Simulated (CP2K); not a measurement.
# Core excitations of chloroacetaldehyde, part 2 of 3

Aim: the absorption lines of gas-phase chloroacetaldehyde (Cl L₂,₃ and C K edges), atom by atom, and how they depend on functional, basis and the core-level correction.

CP2K 2026.2; core excitations of chloroacetaldehyde by linear-response TDDFT with core-valence separation.

So far. Step 2 (Geometry): The optimisation converged. Bond lengths (Å): O1–C2 1.217, C2–C3 1.518, C3–Cl4 1.797, C–H 1.095 to 1.116. Step 4 (GW2X correction, Cl L₂,₃ edge): The lowest line over the strength cut lies at 202.32 eV, against 198.54 eV (PBEh(45%), aug-pc-1).

### Step 5. C K edge, PBEh(45%), aug-pc-1

Level of this step: core excitations by linear-response TDDFT with core-valence separation, all-electron GAPW, PBEh(45%) (CP2K).

One atom of each bonding pattern is excited: C2 (bonded to C, O and H) and C3 (bonded to C, Cl and 2 H).

The input, run.inp:

```
&GLOBAL
  PROJECT mol
  RUN_TYPE ENERGY
  PRINT_LEVEL LOW
  PREFERRED_DIAG_LIBRARY SCALAPACK
&END GLOBAL
&FORCE_EVAL
  &DFT
    BASIS_SET_FILE_NAME EMSL_BASIS_SETS
    POTENTIAL_FILE_NAME POTENTIAL
    AUTO_BASIS RI_XAS MEDIUM
    CHARGE 0
    &MGRID
      CUTOFF 300
      REL_CUTOFF 50
      NGRIDS 5
    &END MGRID
    &QS
      METHOD GAPW
    &END QS
    &POISSON
      PERIODIC NONE
      PSOLVER WAVELET
    &END POISSON
    &SCF
      SCF_GUESS ATOMIC
      EPS_SCF 1.0E-07
      MAX_SCF 60
    &END SCF
    &XC
      &XC_FUNCTIONAL
        &HYB_GGA_XC_PBEH
          _BETA 0.45
        &END HYB_GGA_XC_PBEH
      &END XC_FUNCTIONAL
      &HF
        FRACTION 0.45
        &MEMORY
          MAX_MEMORY 4800
        &END MEMORY
      &END HF
    &END XC
    &XAS_TDP
      &DONOR_STATES
        DEFINE_EXCITED BY_INDEX
        ATOM_LIST 2 3
        STATE_TYPES 1s 1s
        N_SEARCH 8
        LOCALIZE
      &END DONOR_STATES
      TAMM_DANCOFF T
      N_EXCITED 30
      GRID C 150 200
      &KERNEL
        RI_REGION 3
        &XC_FUNCTIONAL
          &HYB_GGA_XC_PBEH
            _BETA 0.45
          &END HYB_GGA_XC_PBEH
        &END XC_FUNCTIONAL
        &EXACT_EXCHANGE
          FRACTION 0.45
        &END EXACT_EXCHANGE
      &END KERNEL
    &END XAS_TDP
    &LOCALIZE
    &END LOCALIZE
  &END DFT
  &SUBSYS
    &CELL
      ABC 11 11 11
      PERIODIC NONE
    &END CELL
    &TOPOLOGY
      &CENTER_COORDINATES
      &END CENTER_COORDINATES
    &END TOPOLOGY
    &COORD
      O     1.561110   -0.132775   -1.088474
      C     0.902497   -0.029921   -0.069914
      C    -0.613821   -0.098414   -0.062207
      Cl   -1.273501    1.167759    1.028738
      H     1.378409    0.116292    0.928642
      H    -0.939103   -1.071662    0.332975
      H    -1.015591    0.048722   -1.069760
    &END COORD
    &KIND O
      BASIS_SET aug-pc-1
      POTENTIAL ALL
    &END KIND
    &KIND C
      BASIS_SET aug-pc-1
      POTENTIAL ALL
    &END KIND
    &KIND Cl
      BASIS_SET aug-pc-1
      POTENTIAL ALL
    &END KIND
    &KIND H
      BASIS_SET aug-pc-1
      POTENTIAL ALL
    &END KIND
  &END SUBSYS
&END FORCE_EVAL
```

On the command line:

```console
> OMP_NUM_THREADS=2 cp2k.psmp -i run.inp -o run.out
```

Numbers of over 12 decimals in the logs are rounded to 6 here.

The program printed:

```text
 [... SCF ...]
 Total energy:                                              -613.111370
 [...]
  # Start of calculations for donor state of type 1s for atom   2 of kind C
    The following localized MO(s) have been associated with the donor state(s)
    based on the overlap with the components of a minimal STO basis:
                                             Spin   MO index     overlap(sum)
                                                1          3          0.99571
[...]
Mulliken population analysis retricted to the associated MO(s) yields:
                                                  Spin  MO index     charge
                                                     1         4      0.995
    Calculations done:
    First singlet XAS excitation energy (eV):                282.793116
  !===========================================================================!
  !     End of TDDFPT driven X-rays absorption spectroscopy calculations      !
  !===========================================================================!
 ENERGY| Total FORCE_EVAL ( QS ) energy [hartree]           -613.111370
```

Wall time 38 s (2 threads of Arm Neoverse V1, shared host); peak memory 1.2 GiB.

123 basis functions. The leading line of an atom is its first one with 35 % of the strongest within 2.5 eV of its lowest line over the strength cut. The first lines with a strength over 0.0015, states within 0.01 eV together:

| atom | energy (eV) | states | strength, one atom |
| --- | --- | --- | --- |
| C2 (bonded to C, O and H) | 281.32 | 1 | 0.0720 |
|  | 286.62 | 1 | 0.0123 |
|  | 287.20 | 1 | 0.0063 |
|  | 287.56 | 1 | 0.0017 |
|  | 288.11 | 1 | 0.0018 |
|  | 288.32 | 1 | 0.0071 |
|  | 288.73 | 1 | 0.0037 |
| C3 (bonded to C, Cl and 2 H) | 282.79 | 1 | 0.0459 |
|  | 284.30 | 1 | 0.0158 |
|  | 285.56 | 1 | 0.0164 |
|  | 286.21 | 1 | 0.0255 |
|  | 286.93 | 1 | 0.0043 |
|  | 287.35 | 1 | 0.0040 |
|  | 287.65 | 1 | 0.0084 |

On this uncorrected scale the thresholds (GW2X ionisation energy less its shift, from the run below) lie at C2 289.0 and C3 288.0 eV; lines above them are discretised continuum.

Broadened with Gaussians of full width 0.5 eV, alike atoms added (oscillator strength per eV; rows of zeros left out):

| E (eV) | sum | C2 | C3 |
| --- | --- | --- | --- |
| 280.75 | 0.004 | 0.004 | 0.000 |
| 281.00 | 0.043 | 0.043 | 0.000 |
| 281.25 | 0.127 | 0.127 | 0.000 |
| 281.50 | 0.095 | 0.095 | 0.000 |
| 281.75 | 0.018 | 0.018 | 0.000 |
| 282.00 | 0.001 | 0.001 | 0.000 |
| 282.25 | 0.003 | 0.000 | 0.003 |
| 282.50 | 0.033 | 0.000 | 0.033 |
| 282.75 | 0.084 | 0.000 | 0.084 |
| 283.00 | 0.054 | 0.000 | 0.054 |
| 283.25 | 0.009 | 0.000 | 0.009 |
| 283.75 | 0.001 | 0.000 | 0.001 |
| 284.00 | 0.011 | 0.000 | 0.011 |
| 284.25 | 0.029 | 0.000 | 0.029 |
| 284.50 | 0.019 | 0.000 | 0.019 |
| 284.75 | 0.003 | 0.000 | 0.003 |
| 285.00 | 0.001 | 0.000 | 0.001 |
| 285.25 | 0.011 | 0.000 | 0.011 |
| 285.50 | 0.030 | 0.000 | 0.030 |
| 285.75 | 0.025 | 0.000 | 0.025 |
| 286.00 | 0.034 | 0.000 | 0.033 |
| 286.25 | 0.052 | 0.005 | 0.047 |
| 286.50 | 0.039 | 0.019 | 0.020 |
| 286.75 | 0.028 | 0.021 | 0.008 |
| 287.00 | 0.022 | 0.013 | 0.010 |
| 287.25 | 0.025 | 0.013 | 0.012 |
| 287.50 | 0.029 | 0.008 | 0.022 |
| 287.75 | 0.029 | 0.004 | 0.025 |
| 288.00 | 0.025 | 0.008 | 0.017 |
| 288.25 | 0.049 | 0.016 | 0.033 |
| 288.50 | 0.059 | 0.014 | 0.045 |
| 288.75 | 0.038 | 0.012 | 0.026 |
| 289.00 | 0.024 | 0.016 | 0.008 |
| 289.25 | 0.023 | 0.021 | 0.002 |
| 289.50 | 0.026 | 0.023 | 0.004 |
| 289.75 | 0.032 | 0.024 | 0.008 |
| 290.00 | 0.045 | 0.034 | 0.011 |
| 290.25 | 0.033 | 0.025 | 0.008 |
| 290.50 | 0.016 | 0.012 | 0.004 |
| 290.75 | 0.011 | 0.006 | 0.005 |
| 291.00 | 0.016 | 0.006 | 0.010 |
| 291.25 | 0.025 | 0.013 | 0.011 |
| 291.50 | 0.031 | 0.023 | 0.008 |
| 291.75 | 0.033 | 0.020 | 0.014 |
| 292.00 | 0.044 | 0.014 | 0.029 |
| 292.25 | 0.046 | 0.016 | 0.030 |
| 292.50 | 0.042 | 0.014 | 0.027 |
| 292.75 | 0.039 | 0.012 | 0.027 |
| 293.00 | 0.031 | 0.014 | 0.017 |

### Step 6. GW2X correction, C K edge

Changed: GW2X switched on. The orbitals of the earlier run with this functional and basis are copied in, so most of the SCF is skipped.

run.inp: that of step 5 with these lines changed.

```diff
@@ -25,3 +25,3 @@
     &SCF
-      SCF_GUESS ATOMIC
+      SCF_GUESS RESTART
       EPS_SCF 1.0E-07
@@ -64,2 +64,4 @@
       &END KERNEL
+      &GW2X
+      &END GW2X
     &END XAS_TDP
```

The program printed:

```text
 [... SCF ...]
 Total energy:                                              -613.111370
 [...]
  # Start of calculations for donor state of type 1s for atom   2 of kind C
    The following localized MO(s) have been associated with the donor state(s)
    based on the overlap with the components of a minimal STO basis:
                                             Spin   MO index     overlap(sum)
                                                1          3          0.99571
[...]
4                        0.000001
      Final GW2X shift for this donor MO (eV):   5.716607
    Calculations done:
    First singlet XAS excitation energy (eV):                288.509717
    Ionization potentials for XPS (GW2X):                    293.748809
  !===========================================================================!
  !     End of TDDFPT driven X-rays absorption spectroscopy calculations      !
  !===========================================================================!
 ENERGY| Total FORCE_EVAL ( QS ) energy [hartree]           -611.779902
```

It took 18 s on 2 threads; peak memory 1.2 GiB; 29 s of CPU time.

The closing ENERGY line (-611.780 Ha) differs from the SCF total energy (-613.111 Ha); it is printed after the GW2X step and isn't used here.

Against PBEh(45%) in aug-pc-1, the leading lines move by +6.72 eV (C2, to 288.04) and +5.72 eV (C3, to 288.51).

| atom | GW2X shift (eV) | core ionisation energy (eV) | leading line (eV) | term value (eV) |
| --- | --- | --- | --- | --- |
| C2 | 6.72 | 295.74 | 288.04 | 7.70 |
| C3 | 5.72 | 293.75 | 288.51 | 5.24 |

### Step 7. Another functional, Cl L₂,₃ edge

Changed: functional from PBEh(45%) to PBE0.

The input, run.inp:

```
&GLOBAL
  PROJECT mol
  RUN_TYPE ENERGY
  PRINT_LEVEL LOW
  PREFERRED_DIAG_LIBRARY SCALAPACK
&END GLOBAL
&FORCE_EVAL
  &DFT
    BASIS_SET_FILE_NAME EMSL_BASIS_SETS
    POTENTIAL_FILE_NAME POTENTIAL
    AUTO_BASIS RI_XAS MEDIUM
    CHARGE 0
    &MGRID
      CUTOFF 300
      REL_CUTOFF 50
      NGRIDS 5
    &END MGRID
    &QS
      METHOD GAPW
    &END QS
    &POISSON
      PERIODIC NONE
      PSOLVER WAVELET
    &END POISSON
    &SCF
      SCF_GUESS ATOMIC
      EPS_SCF 1.0E-07
      MAX_SCF 60
    &END SCF
    &RELATIVISTIC
      METHOD ZORA
      ZORA_TYPE MP
      TRANSFORMATION ATOM
    &END RELATIVISTIC
    &XC
      &XC_FUNCTIONAL
        &HYB_GGA_XC_PBEH
        &END HYB_GGA_XC_PBEH
      &END XC_FUNCTIONAL
      &HF
        FRACTION 0.25
        &MEMORY
          MAX_MEMORY 4800
        &END MEMORY
      &END HF
    &END XC
    &XAS_TDP
      &DONOR_STATES
        DEFINE_EXCITED BY_INDEX
        ATOM_LIST 4
        STATE_TYPES 2p
        N_SEARCH 8
        LOCALIZE
      &END DONOR_STATES
      TAMM_DANCOFF T
      N_EXCITED 16
      EXCITATIONS RCS_SINGLET
      EXCITATIONS RCS_TRIPLET
      SOC
      GRID Cl 150 200
      &KERNEL
        RI_REGION 3
        &XC_FUNCTIONAL
          &HYB_GGA_XC_PBEH
          &END HYB_GGA_XC_PBEH
        &END XC_FUNCTIONAL
        &EXACT_EXCHANGE
          FRACTION 0.25
        &END EXACT_EXCHANGE
      &END KERNEL
    &END XAS_TDP
    &LOCALIZE
    &END LOCALIZE
  &END DFT
  &SUBSYS
    &CELL
      ABC 11 11 11
      PERIODIC NONE
    &END CELL
    &TOPOLOGY
      &CENTER_COORDINATES
      &END CENTER_COORDINATES
    &END TOPOLOGY
    &COORD
      O     1.561110   -0.132775   -1.088474
      C     0.902497   -0.029921   -0.069914
      C    -0.613821   -0.098414   -0.062207
      Cl   -1.273501    1.167759    1.028738
      H     1.378409    0.116292    0.928642
      H    -0.939103   -1.071662    0.332975
      H    -1.015591    0.048722   -1.069760
    &END COORD
    &KIND O
      BASIS_SET aug-pc-1
      POTENTIAL ALL
    &END KIND
    &KIND C
      BASIS_SET aug-pc-1
      POTENTIAL ALL
    &END KIND
    &KIND Cl
      BASIS_SET aug-pc-1
      POTENTIAL ALL
    &END KIND
    &KIND H
      BASIS_SET aug-pc-1
      POTENTIAL ALL
    &END KIND
  &END SUBSYS
&END FORCE_EVAL
```

The program printed:

```text
 [... SCF ...]
 Total energy:                                              -615.217262
 [...]
  # Start of calculations for donor state of type 2p for atom   4 of kind Cl
    The following localized MO(s) have been associated with the donor state(s)
    based on the overlap with the components of a minimal STO basis:
                                             Spin   MO index     overlap(sum)
                                                1          6          1.67634
[...]
1         8      1.000
    Calculations done:
    First singlet XAS excitation energy (eV):                194.613971
    First triplet XAS excitation energy (eV):                194.459070
    First SOC XAS excitation energy (eV):                    193.937703
  !===========================================================================!
  !     End of TDDFPT driven X-rays absorption spectroscopy calculations      !
  !===========================================================================!
 ENERGY| Total FORCE_EVAL ( QS ) energy [hartree]           -615.217262
```

The job ended after 33 s (2 threads; peak memory 1.2 GiB; 56 s of CPU time).

The lowest line over the strength cut lies at 193.98 eV, against 198.54 eV (PBEh(45%), aug-pc-1).

### Step 8. Another functional, C K edge

Changed: functional from PBEh(45%) to PBE0.

run.inp: that of step 5 with these lines changed.

```diff
@@ -32,3 +32,2 @@
         &HYB_GGA_XC_PBEH
-          _BETA 0.45
         &END HYB_GGA_XC_PBEH
@@ -36,3 +35,3 @@
       &HF
-        FRACTION 0.45
+        FRACTION 0.25
         &MEMORY
@@ -57,3 +56,2 @@
           &HYB_GGA_XC_PBEH
-            _BETA 0.45
           &END HYB_GGA_XC_PBEH
@@ -61,3 +59,3 @@
         &EXACT_EXCHANGE
-          FRACTION 0.45
+          FRACTION 0.25
         &END EXACT_EXCHANGE
```

The program printed:

```text
 [... SCF ...]
 Total energy:                                              -613.080632
 [...]
  # Start of calculations for donor state of type 1s for atom   2 of kind C
    The following localized MO(s) have been associated with the donor state(s)
    based on the overlap with the components of a minimal STO basis:
                                             Spin   MO index     overlap(sum)
                                                1          3          0.99521
[...]
Mulliken population analysis retricted to the associated MO(s) yields:
                                                  Spin  MO index     charge
                                                     1         4      0.994
    Calculations done:
    First singlet XAS excitation energy (eV):                276.801511
  !===========================================================================!
  !     End of TDDFPT driven X-rays absorption spectroscopy calculations      !
  !===========================================================================!
 ENERGY| Total FORCE_EVAL ( QS ) energy [hartree]           -613.080632
```

Elapsed: 36 s, on 2 threads; peak memory 1.2 GiB.

Against PBEh(45%) in aug-pc-1, the leading line moves by -5.00 eV, to 276.32 eV; the strength of C2's goes from 0.0720 to 0.0591. For C3 the rule picks another line of the list in the two runs, so no shift is given. The next line of C2 over the strength cut lies 3.56 eV higher, against 5.30.

### Step 9. Another basis, Cl L₂,₃ edge

Changed: basis from aug-pc-1 to pc-1.

The input, run.inp:

```
&GLOBAL
  PROJECT mol
  RUN_TYPE ENERGY
  PRINT_LEVEL LOW
  PREFERRED_DIAG_LIBRARY SCALAPACK
&END GLOBAL
&FORCE_EVAL
  &DFT
    BASIS_SET_FILE_NAME EMSL_BASIS_SETS
    POTENTIAL_FILE_NAME POTENTIAL
    AUTO_BASIS RI_XAS MEDIUM
    CHARGE 0
    &MGRID
      CUTOFF 300
      REL_CUTOFF 50
      NGRIDS 5
    &END MGRID
    &QS
      METHOD GAPW
    &END QS
    &POISSON
      PERIODIC NONE
      PSOLVER WAVELET
    &END POISSON
    &SCF
      SCF_GUESS ATOMIC
      EPS_SCF 1.0E-07
      MAX_SCF 60
    &END SCF
    &RELATIVISTIC
      METHOD ZORA
      ZORA_TYPE MP
      TRANSFORMATION ATOM
    &END RELATIVISTIC
    &XC
      &XC_FUNCTIONAL
        &HYB_GGA_XC_PBEH
          _BETA 0.45
        &END HYB_GGA_XC_PBEH
      &END XC_FUNCTIONAL
      &HF
        FRACTION 0.45
        &MEMORY
          MAX_MEMORY 4800
        &END MEMORY
      &END HF
    &END XC
    &XAS_TDP
      &DONOR_STATES
        DEFINE_EXCITED BY_INDEX
        ATOM_LIST 4
        STATE_TYPES 2p
        N_SEARCH 8
        LOCALIZE
      &END DONOR_STATES
      TAMM_DANCOFF T
      N_EXCITED 16
      EXCITATIONS RCS_SINGLET
      EXCITATIONS RCS_TRIPLET
      SOC
      GRID Cl 150 200
      &KERNEL
        RI_REGION 3
        &XC_FUNCTIONAL
          &HYB_GGA_XC_PBEH
            _BETA 0.45
          &END HYB_GGA_XC_PBEH
        &END XC_FUNCTIONAL
        &EXACT_EXCHANGE
          FRACTION 0.45
        &END EXACT_EXCHANGE
      &END KERNEL
    &END XAS_TDP
    &LOCALIZE
    &END LOCALIZE
  &END DFT
  &SUBSYS
    &CELL
      ABC 11 11 11
      PERIODIC NONE
    &END CELL
    &TOPOLOGY
      &CENTER_COORDINATES
      &END CENTER_COORDINATES
    &END TOPOLOGY
    &COORD
      O     1.561110   -0.132775   -1.088474
      C     0.902497   -0.029921   -0.069914
      C    -0.613821   -0.098414   -0.062207
      Cl   -1.273501    1.167759    1.028738
      H     1.378409    0.116292    0.928642
      H    -0.939103   -1.071662    0.332975
      H    -1.015591    0.048722   -1.069760
    &END COORD
    &KIND O
      BASIS_SET pc-1
      POTENTIAL ALL
    &END KIND
    &KIND C
      BASIS_SET pc-1
      POTENTIAL ALL
    &END KIND
    &KIND Cl
      BASIS_SET pc-1
      POTENTIAL ALL
    &END KIND
    &KIND H
      BASIS_SET pc-1
      POTENTIAL ALL
    &END KIND
  &END SUBSYS
&END FORCE_EVAL
```

The program printed:

```text
 [... SCF ...]
 Total energy:                                              -615.232376
 [...]
  # Start of calculations for donor state of type 2p for atom   4 of kind Cl
    The following localized MO(s) have been associated with the donor state(s)
    based on the overlap with the components of a minimal STO basis:
                                             Spin   MO index     overlap(sum)
                                                1          6          1.67631
[...]
1         8      1.000
    Calculations done:
    First singlet XAS excitation energy (eV):                199.141820
    First triplet XAS excitation energy (eV):                198.903535
    First SOC XAS excitation energy (eV):                    198.381338
  !===========================================================================!
  !     End of TDDFPT driven X-rays absorption spectroscopy calculations      !
  !===========================================================================!
 ENERGY| Total FORCE_EVAL ( QS ) energy [hartree]           -615.232376
```

Run time: 26 s. Hardware: 2 threads; peak memory 1 GiB.

The lowest line over the strength cut lies at 198.53 eV, against 198.54 eV (PBEh(45%), aug-pc-1).

| atom | energy (eV) | states | strength, one atom |
| --- | --- | --- | --- |
| Cl4 (bonded to C) | 198.53 | 2 | 0.0060 |
|  | 200.05 | 2 | 0.0039 |
|  | 201.13 | 1 | 0.0004 |
|  | 201.25 | 3 | 0.0004 |

### Step 10. Another basis, C K edge

Changed: basis from aug-pc-1 to pc-2.

run.inp: that of step 5 with these lines changed.

```diff
@@ -87,3 +87,3 @@
     &KIND O
-      BASIS_SET aug-pc-1
+      BASIS_SET pc-2
       POTENTIAL ALL
@@ -91,3 +91,3 @@
     &KIND C
-      BASIS_SET aug-pc-1
+      BASIS_SET pc-2
       POTENTIAL ALL
@@ -95,3 +95,3 @@
     &KIND Cl
-      BASIS_SET aug-pc-1
+      BASIS_SET pc-2
       POTENTIAL ALL
@@ -99,3 +99,3 @@
     &KIND H
-      BASIS_SET aug-pc-1
+      BASIS_SET pc-2
       POTENTIAL ALL
```

The program printed:

```text
 [... SCF ...]
 Total energy:                                              -613.215922
 [...]
  # Start of calculations for donor state of type 1s for atom   2 of kind C
    The following localized MO(s) have been associated with the donor state(s)
    based on the overlap with the components of a minimal STO basis:
                                             Spin   MO index     overlap(sum)
                                                1          3          0.99841
[...]
Mulliken population analysis retricted to the associated MO(s) yields:
                                                  Spin  MO index     charge
                                                     1         4      0.999
    Calculations done:
    First singlet XAS excitation energy (eV):                282.877902
  !===========================================================================!
  !     End of TDDFPT driven X-rays absorption spectroscopy calculations      !
  !===========================================================================!
 ENERGY| Total FORCE_EVAL ( QS ) energy [hartree]           -613.215922
```

Run time: 52 s. Hardware: 2 threads; peak memory 1.6 GiB; 89 s of CPU time.

Against PBEh(45%) in aug-pc-1, the leading lines move by -0.02 eV (C2, to 281.30) and +0.09 eV (C3, to 282.88). The next line of C2 over the strength cut lies 5.46 eV higher, against 5.30.

| atom | energy (eV) | states | strength, one atom |
| --- | --- | --- | --- |
| C2 (bonded to C, O and H) | 281.30 | 1 | 0.0718 |
|  | 286.76 | 1 | 0.0152 |
|  | 287.48 | 1 | 0.0106 |
|  | 288.85 | 1 | 0.0085 |
| C3 (bonded to C, Cl and 2 H) | 282.88 | 1 | 0.0438 |
|  | 284.36 | 1 | 0.0177 |
|  | 285.79 | 1 | 0.0219 |
|  | 286.40 | 1 | 0.0337 |

(Part 2 of 3 ends here.)

[Banner, clock and machine lines of the logs are left out without a mark of their own.]

[Logs are printed without paths, hosts, clocks, repeated set-up lines and the standing remarks that a program may print on its own settings, such as how far it seeks lower states.]

[Hosts, paths, dates, database ids (printed as entryN), source tags and the programs' standing remarks are cut or masked in the printed files.]
